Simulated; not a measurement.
## Stack of Al2SSe under H-SiSi-F chair, unshifted in a perpendicular field

What dipole does a perpendicular field induce in the stack of Al2SSe under H-SiSi-F chair, unshifted, and does the gap follow? A positive field points along +c.

Method: plane-wave DFT, r2SCAN-D4, built-in PAW, in the first sound run; inputs show where later runs differ.

### Step 1. Set-up

The cell holds 8 atoms: 1 Se, 2 Al, 1 S, 1 F, 2 Si and 1 H. Cell: a = 3.676 Å, b = 3.676 Å, c = 53.241 Å, α = 90.0°, β = 90.0°, γ = 120.0°. Regions: layer 1: Al2SSe, 4 atoms (1 Se, 2 Al and 1 S); layer 2: H-SiSi-F chair, 4 atoms (1 F, 2 Si and 1 H). Vacuum lies along c.

### Step 2. Relaxing the slab

The starting cell is a guess, so the in-plane lattice and the atoms are relaxed first, with the slab cut off from its images along the normal.

File input.yaml:

```yaml
crystal:
  lattice:
    - [3.6762, 0.0, 0.0]
    - [-1.8381, 3.1836825894, 0.0]
    - [0.0, 0.0, 53.2408750181]
  atoms:
    - { symbol: Se, position: [0.3333333333, 0.6666666667, 0.3953729159] }
    - { symbol: Al, position: [0.0, 0.0, 0.4177263409] }
    - { symbol: Al, position: [0.0, 0.0, 0.4631801393] }
    - { symbol: S, position: [0.3333333333, 0.6666666667, 0.4789717489] }
    - { symbol: F, position: [0.6666666667, 0.3333333333, 0.5325020487] }
    - { symbol: Si, position: [0.6666666667, 0.3333333333, 0.5640567517] }
    - { symbol: Si, position: [0.3333333333, 0.6666666667, 0.5779558471] }
    - { symbol: H, position: [0.3333333333, 0.6666666667, 0.6046270841] }
  periodic: [true, true, false]
kpoints:
  mp_grid: { grid: [12, 12, 1] }
hamiltonian:
  xc: r2scan
  dispersion: d4
scf:
  occupations: { method: fermi_dirac, width: 0.05 }
  convergence: { dr2_threshold: 1.0e-09 }
relax:
  f_tol: 0.004
  max_steps: 90
  cell: {}
output:
  write_potential: true
  write_density: true
  volumetric_format: npy
```

Started as:

```console
dft run input.yaml --threads 4 --pin off --max-ram 6144MiB --backend cpu --events-out ev --progress --plain --runs-dir out
```

Numbers of over 12 decimals in the logs are rounded to 6 here.

What it wrote:

```text
Warning: relax.cell: scf.convergence.dr2_threshold = 1e-9 eV is looser than the 1.7899630649e-10 eV advised for a relaxation that steers and ends on the stress (1e-10 eV for each atom of the cell: 8, times the square of relax.cell.stress_2d_tol = 0.05 N/m over 21.1 Å (the atoms' height at the walk's start and 5 Å past either face), 2.365e-2 GPa, over a crystal's default 0.05). What an SCF threshold leaves in a stress goes as its square root, and in the free energy as the threshold itself, and one threshold admits the most on a small cell: [figures from the program's tests cut] Set scf.convergence.dr2_threshold to 1.7899630649e-10 eV or tighter. [rest of the remark cut]
Engine: dft, x86_64-unknown-linux-gnu
Pseudopotentials: kind: paw
Pseudopotential: Se, paw, valence charge 16, recommended cutoff 500 eV (meta_gga), Se.paw
Pseudopotential: Al, paw, valence charge 3, recommended cutoff 500 eV (meta_gga), Al.paw
Pseudopotential: S, paw, valence charge 6, recommended cutoff 500 eV (meta_gga), S.paw
Pseudopotential: F, paw, valence charge 7, recommended cutoff 500 eV (meta_gga), F.paw
Pseudopotential: Si, paw, valence charge 4, recommended cutoff 500 eV (meta_gga), Si.paw
Pseudopotential: H, paw, valence charge 1, recommended cutoff 500 eV (meta_gga), H.paw
Functional definition: r2SCAN
  parameter k0 = 0.174
  parameter k1 = 0.065
  parameter a1 = 4.9479
  exchange = r2scan_x(k0 = k0, k1 = k1, a1 = a1)
  correlation = r2scan_c
Crystal: 8 atoms, lattice volume = 623.123 Å³
Basis set: ecut = 500 eV, 15939 PW (Γ), exchange–correlation on 108×108×1600 points (64 copies of the dense FFT grid, shifted against one another)
Bands: 30, of which v1, the nominal top of the filled ones, is band 22 counted from 1 (21 counted from 0)
Symmetry: 6 space group operations
Space group: P3m1 (ITA 156), of the structure as read, at distance tolerance 8.5e-5 Å
k-points: 19 of 144 (time reversal used)
Non-local potential: Se, projectors of the file, l = 0: 2, l = 1: 2, l = 2: 3, l = 3: 1
Non-local potential: Al, projectors of the file, l = 0: 2, l = 1: 2, l = 2: 1
Non-local potential: S, projectors of the file, l = 0: 2, l = 1: 2, l = 2: 2
Non-local potential: F, projectors of the file, l = 0: 2, l = 1: 2, l = 2: 1
Non-local potential: Si, projectors of the file, l = 0: 2, l = 1: 2, l = 2: 2
Non-local potential: H, projectors of the file, l = 0: 2, l = 1: 1
PAW form: soft (Blöchl's): semilocal exchange-correlation on the pseudo side does not see the compensation charge
PAW frozen core: Se, regenerated for the run's functional (the file was generated under x = pbe(κ = 0.804, μ = 0.219515), c = pbe(β = 0.066725))
PAW frozen core: Al, regenerated for the run's functional (the file was generated under x = pbe(κ = 0.804, μ = 0.219515), c = pbe(β = 0.066725))
PAW frozen core: S, regenerated for the run's functional (the file was generated under x = pbe(κ = 0.804, μ = 0.219515), c = pbe(β = 0.066725))
PAW frozen core: F, regenerated for the run's functional (the file was generated under x = pbe(κ = 0.804, μ = 0.219515), c = pbe(β = 0.066725))
PAW frozen core: Si, regenerated for the run's functional (the file was generated under x = pbe(κ = 0.804, μ = 0.219515), c = pbe(β = 0.066725))
PAW one-centre angular grid: Se, 590 points (default); XC on 160 Gauss nodes
PAW one-centre angular grid: Al, 302 points (default); XC on 160 Gauss nodes
PAW one-centre angular grid: S, 302 points (default); XC on 160 Gauss nodes
PAW one-centre angular grid: F, 302 points (default); XC on 160 Gauss nodes
PAW one-centre angular grid: Si, 302 points (default); XC on 160 Gauss nodes
PAW one-centre angular grid: H, 302 points (default); XC on 160 Gauss nodes
Initial density: superposition of atomic densities (neutral atoms: chi_scale 0, normalization atom), corrected by the library's trained network
Initial wavefunctions: pseudopotential atomic-orbital guess
Functional: x = r2scan, c = r2scan; τ floored in thin density (d = 2e-4 eV/Å³)
SCF iter   1: F=—  HF=-9572.859498 eV  |F-HF|=—  |Δ(HF+E_count)|=         —  Δρ=2.60e-3  dr2=2.49e-1  dr2_τ=9.97e-2  ethr=1.77e-3  ⟨swp⟩=13.2  Hψ=4477  notcnv=0  defer=12
preconditioner: auto → Resta (q_TF=auto, 1.754 Å⁻¹)  ε∞=1.7  [insulator: Δε(μ)=1.424 eV  Ē_g=10.011 eV  σ=0.050 eV  W_gap=1.00  n_scr=28 (ndim 8)  ℏωp=8.4 eV  f_vac=0.732  D(μ)=0.00/eV (n_scr^D=0)  ε∞_Penn≈1.7  vacuum switching on, ρ_ref=7.3e-3 e/Å³]
SCF iter   2: F=—  HF=-9572.889628 eV  |F-HF|=—  |Δ(HF+E_count)|=   3.01e-2  Δρ=2.09e-3  dr2=8.07e-2  dr2_τ=1.46e-3  ethr=5.67e-4  ⟨swp⟩=4.5  Hψ=1255  notcnv=0  defer=43
SCF iter   3: F=—  HF=-9572.877666 eV  |F-HF|=—  |Δ(HF+E_count)|=   1.20e-2  Δρ=1.04e-3  dr2=2.47e-2  dr2_τ=3.30e-4  ethr=1.83e-4  ⟨swp⟩=4.0  Hψ=1173  notcnv=0  defer=42
SCF iter   4: F=—  HF=-9572.874865 eV  |F-HF|=—  |Δ(HF+E_count)|=   2.80e-3  Δρ=6.07e-4  dr2=2.83e-3  dr2_τ=1.31e-4  ethr=5.62e-5  ⟨swp⟩=2.8  Hψ=925  notcnv=0  defer=42
SCF iter   5: F=—  HF=-9572.874765 eV  |F-HF|=—  |Δ(HF+E_count)|=   1.00e-4  Δρ=2.29e-4  dr2=4.56e-4  dr2_τ=1.90e-5  ethr=6.43e-6  ⟨swp⟩=2.7  Hψ=1137  notcnv=0  defer=41
SCF iter   6: F=—  HF=-9572.874992 eV  |F-HF|=—  |Δ(HF+E_count)|=   2.27e-4  Δρ=1.03e-4  dr2=6.63e-4  dr2_τ=2.00e-6  ethr=1.04e-6  ⟨swp⟩=2.8  Hψ=1011  notcnv=0  defer=41
SCF iter   7: F=—  HF=-9572.874926 eV  |F-HF|=—  |Δ(HF+E_count)|=   6.55e-5  Δρ=4.89e-5  dr2=1.92e-4  dr2_τ=2.87e-7  ethr=1.04e-6  ⟨swp⟩=1.9  Hψ=640  notcnv=0  defer=41
SCF iter   8: F=—  HF=-9572.874898 eV  |F-HF|=—  |Δ(HF+E_count)|=   2.87e-5  Δρ=1.33e-5  dr2=6.08e-6  dr2_τ=4.67e-8  ethr=4.36e-7  ⟨swp⟩=2.1  Hψ=789  notcnv=0  defer=41
SCF iter   9: F=—  HF=-9572.874894 eV  |F-HF|=—  |Δ(HF+E_count)|=   3.32e-6  Δρ=9.04e-6  dr2=3.68e-7  dr2_τ=3.24e-8  ethr=1.38e-8  ⟨swp⟩=3.3  Hψ=1132  notcnv=0  defer=41
SCF iter  10: F=—  HF=-9572.874873 eV  |F-HF|=—  |Δ(HF+E_count)|=   2.15e-5  Δρ=2.03e-6  dr2=4.20e-8  dr2_τ=1.98e-9  ethr=8.36e-10  ⟨swp⟩=3.1  Hψ=1060  notcnv=0  defer=41
SCF iter  11: F=—  HF=-9572.874873 eV  |F-HF|=—  |Δ(HF+E_count)|=   3.42e-8  Δρ=5.70e-7  dr2=3.76e-9  dr2_τ=1.42e-10  ethr=9.54e-11  ⟨swp⟩=2.8  Hψ=1048  notcnv=0  defer=41
SCF iter  12: F=—  HF=-9572.874873 eV  |F-HF|=—  |Δ(HF+E_count)|=  3.91e-10  Δρ=2.46e-7  dr2=1.95e-9  dr2_τ=3.87e-11  ethr=2.27e-12  ⟨swp⟩=11.4  Hψ=4118  notcnv=0
SCF iter  13: F=-9572.874873 eV  HF=-9572.874873 eV  |F-HF|=1.29e-10  |Δ(HF+E_count)|=  3.97e-10  Δρ=9.22e-8  dr2=2.35e-10  dr2_τ=4.83e-12  ethr=2.27e-12  ⟨swp⟩=7.8  Hψ=3426  notcnv=0
SCF 1 converged in 13 iterations: F = -9572.874873 eV  dr2 = 2.35e-10
[...]
Basis set: ecut = 500 eV, 16371 PW (Γ), exchange–correlation on 120×120×1600 points (64 copies of the dense FFT grid, shifted against one another)
Initial wavefunctions: pseudopotential atomic-orbital guess (no wavefunctions were taken with the density)
iter 1 solved again at ethr=7.47e-7 eV; its pass at ethr=3.10e-3 eV (dr2=3.29e-4 eV) is discarded
SCF iter   1: F=—  HF=-9573.285881 eV  |F-HF|=—  |Δ(HF+E_count)|=         —  Δρ=6.41e-5  dr2=1.08e-6  dr2_τ=1.82e-6  ethr=7.47e-7  ⟨swp⟩=4.6  Hψ=6171  notcnv=0
preconditioner: auto → Resta (q_TF=auto, 1.741 Å⁻¹)  ε∞=1.7  [insulator: Δε(μ)=1.193 eV  Ē_g=9.838 eV  σ=0.050 eV  W_gap=1.00  n_scr=28 (ndim 8)  ℏωp=8.2 eV  f_vac=0.734  D(μ)=0.00/eV (n_scr^D=0)  ε∞_Penn≈1.7  vacuum switching on, ρ_ref=7.0e-3 e/Å³]
SCF iter   2: F=—  HF=-9573.286422 eV  |F-HF|=—  |Δ(HF+E_count)|=   5.40e-4  Δρ=3.20e-5  dr2=4.80e-7  dr2_τ=6.52e-6  ethr=2.45e-9  ⟨swp⟩=4.1  Hψ=1736  notcnv=0  defer=1
SCF iter   3: F=—  HF=-9573.286758 eV  |F-HF|=—  |Δ(HF+E_count)|=   3.37e-4  Δρ=1.27e-5  dr2=1.88e-7  dr2_τ=4.55e-7  ethr=1.09e-9  ⟨swp⟩=3.0  Hψ=1292  notcnv=0  defer=1
SCF iter   4: F=—  HF=-9573.286868 eV  |F-HF|=—  |Δ(HF+E_count)|=   1.10e-4  Δρ=1.92e-6  dr2=3.21e-8  dr2_τ=6.31e-9  ethr=4.28e-10  ⟨swp⟩=4.0  Hψ=1407  notcnv=0  defer=1
SCF iter   5: F=—  HF=-9573.286874 eV  |F-HF|=—  |Δ(HF+E_count)|=   5.89e-6  Δρ=8.54e-7  dr2=1.34e-8  dr2_τ=1.05e-9  ethr=7.28e-11  ⟨swp⟩=3.2  Hψ=1195  notcnv=0  defer=1
SCF iter   6: F=—  HF=-9573.286876 eV  |F-HF|=—  |Δ(HF+E_count)|=   1.32e-6  Δρ=4.47e-7  dr2=1.28e-8  dr2_τ=1.18e-10  ethr=3.05e-11  ⟨swp⟩=2.8  Hψ=1071  notcnv=0  defer=1
iter 7 met the thresholds in force, and the SCF goes on: an eigenvalue changes by 5.48 meV, over its tolerance of 1.09 meV (output.eigenvalues, Limitations)
SCF iter   7: F=-9573.286876 eV  HF=-9573.286876 eV  |F-HF|=2.39e-9  |Δ(HF+E_count)|=   5.48e-8  Δρ=1.28e-7  dr2=3.34e-10  dr2_τ=8.09e-12  ethr=2.27e-12  ⟨swp⟩=15.1  Hψ=4907  notcnv=0
iter 8 met the thresholds in force, and the SCF goes on: an eigenvalue changes by 4.84 meV, over its tolerance of 1.05 meV (output.eigenvalues, Limitations)
SCF iter   8: F=-9573.286876 eV  HF=-9573.286876 eV  |F-HF|=4.47e-10  |Δ(HF+E_count)|=   2.00e-9  Δρ=4.90e-8  dr2=4.86e-11  dr2_τ=1.01e-12  ethr=1.00e-12  ⟨swp⟩=8.1  Hψ=3417  notcnv=0
Mixer restart at iter 8: flushing history
SCF iter   9: F=-9573.286876 eV  HF=-9573.286876 eV  |F-HF|=8.55e-11  |Δ(HF+E_count)|=  6.28e-10  Δρ=6.73e-8  dr2=1.65e-10  dr2_τ=1.05e-12  ethr=1.00e-12  ⟨swp⟩=8.6  Hψ=3515  notcnv=0
SCF 7 converged in 9 iterations: F = -9573.286876 eV  dr2 = 1.65e-10
relax step   7: F+E_penalty+E_count = -9573.28687572 eV  Δ(F+E_penalty+E_count) = -8.331e-4 eV  max|allowed force component| = 1.984e-3 eV/Å  Δτ_max = 0.0000 Å  P = +0.004 N/m  Ω = 650.962 Å³  fix = [c, alpha, beta]  reactions: c +0.000 N/m  stress off target by 3.61e-3 N/m on what of the cell is left free  SCF on the basis re-selected at this cell (its energy is not comparable with the rows above)  (9 SCF iters)
basis re-selected at this cell: Δ(F+E_penalty+E_count) = -8.331e-4 eV, ΔP = -0.004 N/m vs the last step (what re-selecting the basis moved, of the pressure what is left beyond the Pulay correction that the steps carried, after the strain that the cell walked since its last selection, with what the two solves' SCF thresholds leave and, on support functions, any second-order correction that the steps lacked; it is no measure of the basis error at this ecutwfc). The dense FFT grid was sized anew with the basis: this SCF ran on 30×30×400 points, the steps before it on 27×27×400, so part of this shift can come from that change (see relax.cell in the input reference). [rest of the remark cut]
WARN: The output density's exchange-correlation potential varies sharply where the density is thin. Do not read a vacuum level from v_tot or v_xc, or from such a field of the output density. On a cell that repeats whose density bears no net charge and no dipole along the vacuum's axis use v_es (v_loc + v_h of the components); under efield.dipole_correction with no amplitude use v_es + v_field, which holds any externa [...]
SCF converged after 9 iterations
an eigenvalue changed by more than its tolerance at an iteration that met the thresholds in force, so the SCF went on 2 times, its first undamped step at iteration 8: the last check found none over its tolerance
Free energy (F): -9573.286876 eV
Harris-Foulkes:  -9573.286876 eV  (|F-HF|=8.55e-11)
Internal energy: -9573.286875 eV  (E = F + TS)
E sigma→0 (E₀):  -9573.286875 eV
Entropy (-TS):   -0.000001 eV (-0.000 meV/atom)
Fermi energy:    -4.368729 eV
--- Per-component energies (eV) ---
  E_band       = -934.055959
  E_kinetic    = 575.919789
  E_local      = -132258.410160  (includes V_loc(G=0)·N_el)
  E_nonlocal   = -423.607040
  E_hartree    = 65758.418176
  E_xc         = -454.462095
  E_vxc        = -491.045337  (∫ρ·V_xc dr)
  E_paw        = -4723.230795  (= ΣΔE_a)
  E_vpaw       = 120.270937  (= ΣTr[D̂ρ^β])
  E_aug_tail   = 0.000392  (compensation charges beyond the density's cutoff)
  E_vtau       = 25.981109  (kinetic-family band-sum trace: ∫τ·v_τ [+ j·A + Jᵃ·Aᵃ] dr)
  E_ewald      = 61954.787385
  E_disp       = -0.523515  (pairwise vdW)
  E_core_change = -2.179011  (= ΣΔE_core)
  E_smearing   = -0.000001  (= −TS)
  E_closure    = -0.000000  (closes the sum)
  Σ components = -9573.286876   (vs F -9573.286876, Δ=0.00e0)
--- Forces (eV/Å), atoms counted from 1 ---
  atom   1  Se     0.00000000     0.00000000    -0.00093101
  atom   2  Al     0.00000000    -0.00000000     0.00197563
  atom   3  Al    -0.00000000    -0.00000000    -0.00131026
  atom   4  S     -0.00000000     0.00000000     0.00038295
  atom   5  F     -0.00000000    -0.00000000     0.00002727
  atom   6  Si    -0.00000000     0.00000000    -0.00027507
  atom   7  Si     0.00000000    -0.00000000     0.00036823
  atom   8  H      0.00000000    -0.00000000    -0.00030433
  max |Σ_I F_I| component: 6.66e-5 eV/Å
--- 2D stress c σ (N/m, compression-positive) ---
        0.003612       0.000000      -0.000000
        0.000000       0.003612       0.000000
       -0.000000       0.000000       0.000000
  P = ½ c Tr σ = 0.0036 N/m
--- Band table (eV; the first three rows and the last of 19) ---
  k-point 0: bands = [... 18 lower, -6.0066, -5.6532, -5.6532, -5.1977, -3.8524, -1.9891, -1.5207, -1.5207, ... 4 higher]
  k-point 1: bands = [... 18 lower, -6.2948, -6.1058, -5.8258, -5.1146, -3.5672, -1.6555, -1.5967, -1.1761, ... 4 higher]
  k-point 2: bands = [... 18 lower, -7.3496, -6.3541, -6.2087, -5.0461, -3.2880, -1.8636, -1.2432, -0.8556, ... 4 higher]
  k-point 18: bands = [... 18 lower, -8.9744, -7.5037, -6.7649, -6.0199, -2.6247, -1.8624, -0.8978, -0.2257, ... 4 higher]
  the weakly bound empty levels are not read free of the cell's end (no_gap_told)
--- Relaxed structure (6 steps of the walk, 6 accepted, 1 SCFs on fresh bases) ---
  F+E_penalty+E_count = -9573.28687572 eV   max|allowed force component| = 1.984e-3 eV/Å   (the final SCF, on the basis selected at the relaxed cell)
  cell:  # Å, volume = 650.9616 Å³
    - [3.757420, 0, 0]
    - [-1.878710, 3.254021, 0]
    - [0, 0, 53.2408750181]
  atoms:
    - { symbol: Se, position: [0.333333, 0.666667, 0.395430] }
    - { symbol: Al, position: [-2.1066084543319595e-17, -3.2381504885438916e-17, 0.416770] }
    - { symbol: Al, position: [-1.3240791889928993e-17, -3.2381504885438916e-17, 0.465144] }
    - { symbol: S, position: [0.333333, 0.666667, 0.482935] }
    - { symbol: F, position: [0.666667, 0.333333, 0.531751] }
    - { symbol: Si, position: [0.666667, 0.333333, 0.561855] }
    - { symbol: Si, position: [0.333333, 0.666667, 0.576243] }
    - { symbol: H, position: [0.333333, 0.666667, 0.604265] }
```

The job ended after 3 min (4 threads of Intel Xeon Platinum 8259CL at 2.50GHz (Skylake/Cascade Lake), shared host; peak memory 2.4 GiB).

The steps of the relaxation:

```csv
step,energy less that of the first step (eV),largest force component (eV/Å),volume (Å³)
1,0.0000,2.6472,623.12
2,-0.3542,1.4602,638.92
3,-0.4100,0.1515,649.57
4,-0.4110,0.0478,650.42
5,-0.4112,0.0117,650.91
6,-0.4112,0.0020,650.96
7*,-0.4120,0.0020,650.96
```

Relaxation steps marked * repeat the geometry before them on a plane-wave basis chosen anew for their cell, so energy and pressure can jump there.

Forces are held to the 6 operations that the run works with; a distortion that breaks them can't arise in this run.

```csv
cell as run,before,after,change
a (Å),3.676,3.757,+2.2 %
b (Å),3.676,3.757,+2.2 %
```

The atoms that moved most (Å, along periodic axes as changes of fractional coordinates times the final cell, across vacuum about the mean position):

```csv
atom,dx,dy,dz,length
S4,0.000,0.000,0.211,0.211
Si6,0.000,0.000,-0.117,0.117
Al3,0.000,0.000,0.105,0.105
Si7,0.000,0.000,-0.091,0.091
Al2,0.000,0.000,-0.051,0.051
F5,0.000,0.000,-0.040,0.040
H8,0.000,0.000,-0.019,0.019
```

The lattice constant a goes from 3.676 to 3.757 Å.

[end of part 1 of 4]

[Logs are printed without paths, hosts, clocks, repeated set-up lines and the standing remarks that a program may print on its own settings, such as how far it seeks lower states.]

[Hosts, paths, dates, database ids (printed as entryN), source tags and the programs' standing remarks are cut or masked in the printed files.]

[Maps of the electrostatic potential energy from the program leave out the sawtooth potential of an applied field or a dipole correction, so their vacuum need not be flat; planar profiles and work functions include it.]
